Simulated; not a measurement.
# ScCl3 monolayer in a perpendicular field, part 2 of 4

Aim: how the ScCl3 monolayer screens a field along its normal, and what the field does to its bands. A positive field points along +c.

Plane-wave DFT, PBE-D3(BJ), built-in PAW (the session's first sound run).

So far, gap on the k-mesh (eV): step 2 (relaxing the slab) 3.87.

## (3) Atoms held, field 0, start network

A sawtooth potential applies the field, turning back in the middle of the vacuum. With the dipole correction the typed value is the field outside the slab. The induced dipole is small, so the SCF threshold is tight.

The cell differs from the one that the last finished run ended in (c 37.156 → 20.846 Å).

File input.yaml:

```yaml
crystal:
  lattice:
    - [6.3704090283, 0.0, 0.0]
    - [-3.1852045142, 5.516936051, 0.0]
    - [0.0, 0.0, 20.8464480067]
  atoms:
    - { symbol: Cl, position: [0.6411926181, 0.0, 0.4317282252] }
    - { symbol: Cl, position: [0.0, 0.6411926181, 0.4317282252] }
    - { symbol: Cl, position: [0.3588073819, 0.3588073819, 0.4317282252] }
    - { symbol: Sc, position: [0.3333333333, 0.6666666667, 0.5] }
    - { symbol: Sc, position: [0.6666666667, 0.3333333333, 0.5] }
    - { symbol: Cl, position: [0.3588073819, 0.0, 0.5682717748] }
    - { symbol: Cl, position: [0.0, 0.3588073819, 0.5682717748] }
    - { symbol: Cl, position: [0.6411926181, 0.6411926181, 0.5682717748] }
kpoints:
  mp_grid: { grid: [12, 12, 1] }
  band_path:
    path: [[0, 0, 0], [0.5, 0, 0], [0.33333333, 0.33333333, 0], [0, 0, 0]]
    npoints: 16
hamiltonian:
  xc: pbe
  dispersion: d3bj
scf:
  occupations: { method: fermi_dirac, width: 0.05 }
  convergence: { dr2_threshold: 1.0e-10 }
efield:
  axis: 3
  dipole_correction: true
  ramp_position: 0.97
  ramp_width: 0.06
  amplitude: 0
output:
  dos: { projected: true, e_range: [-6, 5] }
  bader: true
  write_potential: true
  write_density: true
  volumetric_format: npy
  elf: true
```

Command:

```bash
$ dft run input.yaml --threads 4 --pin off --max-ram 12288MiB --backend cpu --events-out ev --progress --plain --runs-dir out
```

Numbers of over 12 decimals in the logs are rounded to 6 here.

The log of the run:

```text
[...]
Crystal: 8 atoms, lattice volume = 732.651 Å³
Basis set: ecut = 420 eV, 14385 PW (Γ)
Bands: 40, of which v1, the nominal top of the filled ones, is band 32 counted from 1 (31 counted from 0)
Symmetry: 6 space group operations
k-points: 19 of 144 (time reversal used)
[...]
SCF iter   1: F=—  HF=-10766.895192 eV  |F-HF|=—  |Δ(HF+E_count)|=         —  Δρ=4.42e-4  dr2=8.29e-4  ethr=1.77e-3  p=0.000 e·Å  D=1.86e-14 V/Å  ΔV_dip=-0.00 eV  dr2_dipole=5.54e-11  V_vac-E_F(+/−)=6.20/6.20 eV  ⟨swp⟩=5.8  Hψ=3070  notcnv=0
efield: sawtooth ramp at fractional position 0.9700 (set: `efield.ramp_position`, or a place that a band, a saddle search or an elastic batch's reference lends), width 0.0600; the density the first Hamiltonian is built on has a dipole p = 0.000 e·Å; the dipole correction subtracts the counter field D = 1.86e-14 V/Å, which shifts the + side's vacuum level by -0.00 eV against the − side's; the planar-averaged density in the ramp window peaks in size at 7.4e-7 e/Å³
[...]
SCF iter   2: F=—  HF=-10766.898230 eV  |F-HF|=—  |Δ(HF+E_count)|=   3.04e-3  Δρ=2.47e-4  dr2=2.31e-4  ethr=1.30e-6  p=-0.000 e·Å  D=-1.20e-6 V/Å  ΔV_dip=0.00 eV  dr2_dipole=1.71e-10  V_vac-E_F(+/−)=6.21/6.21 eV  ⟨swp⟩=3.0  Hψ=1969  notcnv=0  defer=3
[...]
SCF iter  10: F=-10766.898597 eV  HF=-10766.898597 eV  |F-HF|=2.00e-11  |Δ(HF+E_count)|=  1.35e-10  Δρ=3.12e-8  dr2=1.54e-11  ethr=1.00e-12  p=0.000 e·Å  D=1.91e-7 V/Å  ΔV_dip=-0.00 eV  dr2_dipole=2.27e-12  V_vac-E_F(+/−)=6.23/6.23 eV  ⟨swp⟩=6.6  Hψ=2355  notcnv=0
SCF 1 converged in 10 iterations: F = -10766.898597 eV  dr2 = 1.54e-11
[...]
NSCF: frozen V_eff on 49 k-points
efield: sawtooth ramp at fractional position 0.9700 (kept from the solve that this one continues, or follows in the run), width 0.0600; the density the first Hamiltonian is built on has a dipole p = 0.000 e·Å; the dipole correction subtracts the counter field D = 1.91e-7 V/Å, which shifts the + side's vacuum level by -0.00 eV against the − side's; the planar-averaged density in the ramp window peaks in size at 1.3e-7 e/Å³
[...]
SCF converged after 10 iterations
Free energy (F): -10766.898597 eV
[...]
Internal energy: -10766.898597 eV  (E = F + TS)
E sigma→0 (E₀):  -10766.898597 eV
Fermi energy:    -3.445744 eV
Dipole field:    D = -0.000001 V/Å  (p = -0.000004 e·Å, saw-weighted, corrected)
Work function:   Φ+ = 6.2316 eV   Φ− = 6.2316 eV
Levels:          The Fermi level and band energies are counted from a zero that moves with the ramp; work functions are not
[...]
--- Band table (eV; the first three rows and the last of 19) ---
  k-point 0: bands = [... 28 lower, -5.5395, -5.5395, -5.3724, -5.3724, -1.1791, -1.1791, -1.1559, -1.1045, ... 4 higher]
  k-point 1: bands = [... 28 lower, -5.5512, -5.5312, -5.4353, -5.3862, -1.2266, -1.1796, -1.1754, -1.0468, ... 4 higher]
  k-point 2: bands = [... 28 lower, -5.6277, -5.5600, -5.5131, -5.4158, -1.2904, -1.2415, -1.1650, -0.9583, ... 4 higher]
  k-point 18: bands = [... 28 lower, -5.7792, -5.6738, -5.5201, -5.5201, -1.4910, -1.4910, -1.2111, -0.9866, ... 4 higher]
--- Bader charges: 8 sites ---
  site symbol  charge [e]  shift [e]
     0     Cl     -0.6456     0.0002
     1     Cl     -0.6456     0.0002
     2     Cl     -0.6456     0.0002
     3     Sc      1.9367     0.0006
     4     Sc      1.9367     0.0006
     5     Cl     -0.6456     0.0002
     6     Cl     -0.6456     0.0002
     7     Cl     -0.6456     0.0002
  estimated error of the sums over rays = 2.8e-4 e
```

The job ended after 32 s (4 threads of Intel Xeon Platinum 8375C at 2.90GHz (Ice Lake), shared host; peak memory 1.6 GiB).

In the SCF lines HF is the Harris–Foulkes energy and dr2 the Hartree energy of the density residual, in eV; the loop may stop once dr2 is under the threshold and the program's other checks hold. Hψ counts applications of the Hamiltonian.

Numbers from this step:

```yaml
dipole_along_the_normal: -3.51e-6 e·Å
gap_along_the_path: 3.866 eV
smallest_direct_gap_along_the_path: 3.866 eV
ionisation_energy_upper_face: 8.156 eV
electron_affinity_upper_face: 4.290 eV
gap_the_smaller_of_path_and_mesh: 3.866 eV
```

Running mean over a fixed 2.8 Å (it still follows the layers) of the planar mean; the ramp of the sawtooth is left out. Table of electron's electrostatic potential energy less the Fermi level by z:

z (Å), electron's electrostatic potential energy less the Fermi level (eV) and a bar from the least value:
```
      3.0       6.23 ##############################
      3.5       6.23 ##############################
      4.0       6.23 ##############################
      4.5       6.23 ##############################
      5.0       6.23 ##############################
      5.5       6.23 ##############################
      6.0       6.22 ##############################
      6.5       6.14 ##############################
      7.0       5.71 ############################
      7.5       4.23 ########################
      8.0       2.24 ##################
      8.5       0.63 #############
      9.0      -1.12 #######
      9.5      -2.81 ##
     10.0      -3.48 
     10.5      -3.55 
     11.0      -3.38 #
     11.5      -2.38 ####
     12.0      -0.54 #########
     12.5       1.09 ##############
     13.0       2.83 ####################
     13.5       4.80 ##########################
     14.0       5.93 #############################
     14.5       6.18 ##############################
     15.0       6.22 ##############################
     15.5       6.23 ##############################
     16.0       6.23 ##############################
     16.5       6.23 ##############################
     17.0       6.23 ##############################
     17.5       6.23 ##############################
```

The density of states has structure finer than the step of the table below, so its rows give means over 0.25 eV, whole bins alone (the curve runs from -6 to 3.51 eV). Peaks (eV: height): -4.590: 41.7, -3.960: 54.1, -3.630: 62.9, -2.200: 31.6, -2.060: 65.3, 2.440: 31.1, 2.710: 36.7.

Density of states against energy, zero at the Fermi level of the run, which the smearing sets inside the gap; means over each step:

```tsv
energy (eV)	density of states (states/eV a cell)
-5.00	0
-4.75	0.0936
-4.50	8.36
-4.25	8.08
-4.00	19.0
-3.75	16.9
-3.50	13.1
-3.25	5.95
-3.00	9.14
-2.75	12.4
-2.50	13.4
-2.25	15.3
-2.00	16.7
-1.75	0
-1.50	0
-1.25	0
-1.00	0
-0.75	0
-0.50	0
-0.25	0
0.00	0
0.25	0
0.50	0
0.75	0
1.00	0
1.25	0
1.50	0
1.75	0
2.00	12.0
2.25	9.90
2.50	12.0
2.75	10.8
3.00	0
```

Projected DOS per atom over height of the atomic layer and energy from the Fermi level. Layers: Cl3 Sc2 Cl3 from below.

Ten even steps from '0' (0.0 states/eV) to '9' (6.2 states/eV), each cell a mean:
```
000
030
090
060
000
000
000
000
000
000
000
000
202
404
303
101
313
313
101
000
000
000
```
Columns: height of the atomic layer (Å) from 9 to 11.8; rows upwards: energy from the Fermi level (eV) from -5.96 to 3.49.

The electronic bands at the labelled points (eV, zero at the Fermi level of the run, which the smearing sets inside the gap):

```tsv
point	band 29	band 30	band 31	band 32	band 33	band 34	band 35	band 36
Γ	-2.09	-2.09	-1.93	-1.93	2.27	2.27	2.29	2.34
halfway	-2.38	-2.15	-2.05	-1.99	2.10	2.12	2.30	2.47
M	-2.31	-2.20	-2.05	-1.92	1.94	2.01	2.33	2.40
halfway	-2.26	-2.21	-2.05	-2.01	1.95	1.98	2.28	2.43
K	-2.33	-2.23	-2.07	-2.07	1.95	1.95	2.23	2.46
halfway	-2.22	-2.19	-2.05	-2.05	2.08	2.08	2.29	2.46
Γ	-2.09	-2.09	-1.93	-1.93	2.27	2.27	2.29	2.34
```

Valence density in the ca plane at fractional y = 0.333, with atoms of Cl and Sc within 0.2 Å of it. It is the smooth field of the valence electrons, not physical close to the nuclei.

Ten steps, logarithmic in the rise over the least value, from '0' (0.0 e/Å³) to '9' (7.2 e/Å³), each cell a mean:
```
00000000000000000000000124665653100000000000
00000000000000000000111123566642000000000000
00000000000000000001111233445421000000000000
00000000000000000001124676432210000000000000
00000000000000000000126898521100000000000000
00000000000000000000137999621000000000000000
00000000000000000001126898521000000000000000
00000000000000000012334565311100000000000000
00000000000000000134554322111100000000000000
00000000000000001256665321111000000000000000
00000000000000001366566421000000000000000000
00000000000000001356666421000000000000000000
00000000000000001246665311011000000000000000
00000000000000000124443211222210000000000000
00000000000000000011221112345431000000000000
00000000000000000000000113566642000000000000
00000000000000000000000124665653100000000000
```
Columns run along c (16.0 Å, from fractional 0.08 to 0.85 of the cell), rows up along a (6.4 Å). Atoms in or near the plane, at fractional coordinates: Cl at (0.43, 0.36), Sc at (0.50, 0.67), Cl at (0.57, 0.00).

Electrostatic potential energy in the ca plane at fractional y = 0.333, with atoms of Cl and Sc within 0.2 Å of it. With pseudopotentials it is smooth inside the atoms' cores, unlike the true potential.

Ten even steps from '0' (-43 eV) to '9' (3 eV), each cell a mean:
```
99999999999999999999999998300059999999999999
99999999999999999999999888621379999999999999
99999999999999999999988767777899999999999999
99999999999999999999986323688999999999999999
99999999999999999999873000478999999999999999
99999999999999999999862000378999999999999999
99999999999999999999874000478999999999999999
99999999999999999999886434689999999999999999
99999999999999999997677777899999999999999999
99999999999999999972016889999999999999999999
99999999999999999840003899999999999999999999
99999999999999999950004899999999999999999999
99999999999999999973237999999999999999999999
99999999999999999998789999999999999999999999
99999999999999999999999999877899999999999999
99999999999999999999999998621379999999999999
99999999999999999999999998300059999999999999
```
Columns run along c (16.0 Å, from fractional 0.08 to 0.85 of the cell; values clipped at the 3rd and 97th percentile), rows up along a (6.4 Å). Atoms in or near the plane, at fractional coordinates: Cl at (0.43, 0.36), Sc at (0.50, 0.67), Cl at (0.57, 0.00).

ELF in the ca plane at fractional y = 0.333, with atoms of Cl and Sc within 0.2 Å of it. It is the smooth field of the valence electrons, not physical close to the nuclei.

Ten even steps from '0' (0.00) to '9' (0.89), each cell a mean:
```
00000000000000000000000048976899631000000000
00000000000000000000000026999998520000000000
00000000000000000000000012589875310000000000
00000000000000000000002565235532000000000000
00000000000000000000005757501100000000000000
00000000000000000000016616600000000000000000
00000000000000000001115767400000000000000000
00000000000000001246642454100000000000000000
00000000000000013689996200000000000000000000
00000000000000135899899720000000000000000000
00000000000000136998579840000000000000000000
00000000000000136999689840000000000000000000
00000000000000025899999720011100000000000000
00000000000000013578987301466542100000000000
00000000000000000234553115899986310000000000
00000000000000000000000038999998520000000000
00000000000000000000000148975899631000000000
```
Columns run along c (16.0 Å, from fractional 0.08 to 0.85 of the cell), rows up along a (6.4 Å). Atoms in or near the plane, at fractional coordinates: Cl at (0.43, 0.36), Sc at (0.50, 0.67), Cl at (0.57, 0.00).

The gap is 3.87 eV, with the valence edge 8.16 eV and the conduction edge 4.29 eV under the upper vacuum level.

## (4) Atoms held, field 0.1 V/Å

Changes to input.yaml since step 3:

```diff
@@ -28,8 +28,6 @@
   dipole_correction: true
-  ramp_position: 0.97
-  ramp_width: 0.06
-  amplitude: 0
+  ramp_position: 0.9386
+  ramp_width: 0.1228
+  amplitude: 0.1
 output:
-  dos: { projected: true, e_range: [-6, 5] }
-  bader: true
   write_potential: true
@@ -37,2 +35 @@
   volumetric_format: npy
-  elf: true
```

The log of the run:

```text
[...]
Crystal: 8 atoms, lattice volume = 732.651 Å³
Basis set: ecut = 420 eV, 14385 PW (Γ)
Bands: 40, of which v1, the nominal top of the filled ones, is band 32 counted from 1 (31 counted from 0)
Symmetry: 6 space group operations
k-points: 19 of 144 (time reversal used)
[...]
k-point 0: bands = [... 28 lower, -5.5408, -5.5408, -5.3711, -5.3711, -1.1793, -1.1793, -1.1562, -1.1047, ... 4 higher]
  k-point 1: bands = [... 28 lower, -5.5525, -5.5333, -5.4330, -5.3848, -1.2268, -1.1800, -1.1755, -1.0470, ... 4 higher]
  k-point 2: bands = [... 28 lower, -5.6289, -5.5623, -5.5106, -5.4143, -1.2906, -1.2417, -1.1652, -0.9585, ... 4 higher]
  k-point 18: bands = [... 28 lower, -5.7806, -5.6735, -5.5185, -5.5185, -1.4912, -1.4912, -1.2113, -0.9867, ... 4 higher]
[key lines of the parts left out:]
SCF converged after 11 iterations
Free energy (F): -10766.902467 eV
Fermi energy:    -3.445292 eV
Dipole field:    D = 0.019120 V/Å  (p = 0.077416 e·Å, saw-weighted, corrected)
```

Run time: 19 s. Hardware: 4 threads; peak memory 1.4 GiB.

The dipole is 0.0774 e·Å, and the gap 3.865 eV.

## (5) Single point, field -0.1 V/Å

Changes to input.yaml since step 4:

```diff
@@ -30,3 +30,3 @@
   ramp_width: 0.1228
-  amplitude: 0.1
+  amplitude: -0.1
 output:
```

The log of the run:

```text
[...]
Crystal: 8 atoms, lattice volume = 732.651 Å³
Basis set: ecut = 420 eV, 14385 PW (Γ)
Bands: 40, of which v1, the nominal top of the filled ones, is band 32 counted from 1 (31 counted from 0)
Symmetry: 6 space group operations
k-points: 19 of 144 (time reversal used)
[...]
k-point 0: bands = [... 28 lower, -5.5408, -5.5408, -5.3711, -5.3711, -1.1793, -1.1793, -1.1562, -1.1047, ... 4 higher]
  k-point 1: bands = [... 28 lower, -5.5525, -5.5333, -5.4330, -5.3848, -1.2268, -1.1800, -1.1755, -1.0470, ... 4 higher]
  k-point 2: bands = [... 28 lower, -5.6289, -5.5623, -5.5106, -5.4143, -1.2906, -1.2417, -1.1652, -0.9585, ... 4 higher]
  k-point 18: bands = [... 28 lower, -5.7806, -5.6735, -5.5185, -5.5185, -1.4912, -1.4912, -1.2113, -0.9867, ... 4 higher]
[key lines of the parts left out:]
SCF converged after 11 iterations
Free energy (F): -10766.902467 eV
Fermi energy:    -3.445292 eV
Dipole field:    D = -0.019120 V/Å  (p = -0.077415 e·Å, saw-weighted, corrected)
```

Run time: 19 s. Hardware: 4 threads; peak memory 1.4 GiB; 74 s of CPU time.

The dipole is -0.0774 e·Å, and the gap 3.865 eV.

## (6) Single point, field 0.5 V/Å

Changes to input.yaml since step 5:

```diff
@@ -28,5 +28,5 @@
   dipole_correction: true
-  ramp_position: 0.9386
-  ramp_width: 0.1228
-  amplitude: -0.1
+  ramp_position: 0.8602
+  ramp_width: 0.2795
+  amplitude: 0.5
 output:
```

The log of the run:

```text
[...]
Crystal: 8 atoms, lattice volume = 732.651 Å³
Basis set: ecut = 420 eV, 14385 PW (Γ)
Bands: 40, of which v1, the nominal top of the filled ones, is band 32 counted from 1 (31 counted from 0)
Symmetry: 6 space group operations
k-points: 19 of 144 (time reversal used)
[...]
k-point 0: bands = [... 28 lower, -5.5656, -5.5656, -5.3434, -5.3434, -1.1838, -1.1838, -1.1620, -1.1093, ... 4 higher]
  k-point 1: bands = [... 28 lower, -5.5781, -5.5676, -5.3952, -5.3562, -1.2313, -1.1869, -1.1787, -1.0515, ... 4 higher]
  k-point 2: bands = [... 28 lower, -5.6521, -5.5939, -5.4735, -5.3849, -1.2952, -1.2474, -1.1694, -0.9636, ... 4 higher]
  k-point 18: bands = [... 28 lower, -5.8067, -5.6646, -5.4846, -5.4846, -1.4960, -1.4960, -1.2165, -0.9907, ... 4 higher]
[key lines of the parts left out:]
SCF converged after 11 iterations
Free energy (F): -10766.995395 eV
Fermi energy:    -3.435459 eV
Dipole field:    D = 0.095663 V/Å  (p = 0.387329 e·Å, saw-weighted, corrected)
```

Wall time 20 s (4 threads); peak memory 1.4 GiB.

The dipole is 0.387 e·Å, and the gap 3.834 eV.

## (7) Atoms held, field -0.3 V/Å

Changes to input.yaml since step 6:

```diff
@@ -28,6 +28,8 @@
   dipole_correction: true
-  ramp_position: 0.8602
-  ramp_width: 0.2795
-  amplitude: 0.5
+  ramp_position: 0.9352
+  ramp_width: 0.1297
+  amplitude: -0.3
 output:
+  dos: { projected: true, e_range: [-6, 5] }
+  bader: true
   write_potential: true
@@ -35 +37,2 @@
   volumetric_format: npy
+  elf: true
```

The log of the run:

```text
[...]
Crystal: 8 atoms, lattice volume = 732.651 Å³
Basis set: ecut = 420 eV, 14385 PW (Γ)
Bands: 40, of which v1, the nominal top of the filled ones, is band 32 counted from 1 (31 counted from 0)
Symmetry: 6 space group operations
k-points: 19 of 144 (time reversal used)
[...]
--- Bader charges: 8 sites ---
  site symbol  charge [e]  shift [e]
     0     Cl     -0.6348     0.0002
     1     Cl     -0.6348     0.0002
     2     Cl     -0.6348     0.0002
     3     Sc      1.9365     0.0006
     4     Sc      1.9366     0.0006
     5     Cl     -0.6562     0.0002
     6     Cl     -0.6562     0.0002
     7     Cl     -0.6562     0.0002
  estimated error of the sums over rays = 3.0e-4 e
[key lines of the parts left out:]
SCF converged after 11 iterations
Free energy (F): -10766.933437 eV
Fermi energy:    -3.441625 eV
Dipole field:    D = -0.057373 V/Å  (p = -0.232295 e·Å, saw-weighted, corrected)
```

Wall time 33 s (4 threads); peak memory 1.6 GiB; 2.2 min of CPU time.

The dipole is -0.232 e·Å, and the gap 3.855 eV.

## (8) Response, atoms held

This step: plane-wave DFT, PBE-D3(BJ), built-in PAW; response to a field along the normal, atoms held.

The dipoles give the slope, and the difference of two potentials shows where the field is screened.

Numbers from this step:

```yaml
equivalent_conductor_thickness_p_eps_0ae: 3.986 Å
distance_between_the_outer_atoms: 2.846 Å
```

The dipole of the cell by applied field:

```tsv
applied field (V/Å)	dipole of the cell (e·Å)
-0.300	-0.232
-0.100	-0.0774
0.000	-3.5e-6
0.100	0.0774
0.500	0.387
```

Local field over the applied field, running mean. From the potentials at -0.1 and 0.1 V/Å; running mean over 2.5 Å. Local field over applied field against z:

```tsv
z (Å)	local field over applied field
4.05	1.000
4.34	1.000
4.78	0.999
5.07	0.999
5.50	0.996
5.79	0.992
6.08	0.983
6.51	0.955
6.80	0.917
7.09	0.859
7.53	0.737
7.82	0.643
8.25	0.497
8.54	0.408
8.83	0.332
9.27	0.253
9.55	0.223
9.84	0.208
10.28	0.198
10.57	0.198
11.00	0.208
11.29	0.223
11.58	0.253
12.02	0.332
12.31	0.408
12.59	0.497
13.03	0.643
13.32	0.737
13.75	0.859
14.04	0.917
14.33	0.955
14.77	0.983
15.06	0.992
15.35	0.996
15.78	0.999
16.07	0.999
16.50	1.000
16.79	1.000
```

Electrons, planar mean, per unit field. The induced electron density by z:

```tsv
z (Å)	induced electron density (e/Å³ per V/Å)
4.05	2.5e-7
4.34	5.7e-7
4.78	1.9e-6
5.07	4.2e-6
5.50	1.4e-5
5.79	3.0e-5
6.08	6.5e-5
6.51	1.9e-4
6.80	3.8e-4
7.09	7.4e-4
7.53	0.00178
7.82	0.00282
8.25	0.00364
8.54	0.00259
8.83	0.00144
9.27	2.1e-4
9.55	-7.4e-4
9.84	-0.00140
10.28	-3.6e-4
10.57	3.6e-4
11.00	0.00140
11.29	7.4e-4
11.58	-2.1e-4
12.02	-0.00144
12.31	-0.00259
12.59	-0.00364
13.03	-0.00282
13.32	-0.00178
13.75	-7.4e-4
14.04	-3.8e-4
14.33	-1.9e-4
14.77	-6.5e-5
15.06	-3.0e-5
15.35	-1.4e-5
15.78	-4.2e-6
16.07	-1.9e-6
16.50	-5.6e-7
16.79	-2.5e-7
```

The smaller of the gaps on the path and on the k-mesh, counted as 0 under 0.03 eV; in a wide-gap layer a fall can come from a state in the tilted vacuum. Gap against applied field:

```tsv
applied field (V/Å)	gap (eV)
-0.300	3.85
-0.100	3.86
0.000	3.87
0.100	3.86
0.500	3.83
```

By hand: between -0.1 and 0.1 V/Å the dipole changes by 0.1548 e·Å, a slope of 0.7742 e·Å²/V. A perfect conductor of thickness t has p = ε₀AEt, so t = 180.95 × 0.7742 / 35.145 = 3.99 Å (e/ε₀ = 180.95 V·Å, A in Å²).

The induced dipole is that of a conductor 3.99 Å thick.

[end of part 2 of 4]

[Logs are printed without paths, hosts, clocks, repeated set-up lines and the standing remarks that a program may print on its own settings, such as how far it seeks lower states.]

[Hosts, paths, dates, database ids (printed as entryN), source tags and the programs' standing remarks are cut or masked in the printed files.]

[Maps of the electrostatic potential energy from the program leave out the sawtooth potential of an applied field or a dipole correction, so their vacuum need not be flat; planar profiles and work functions include it.]
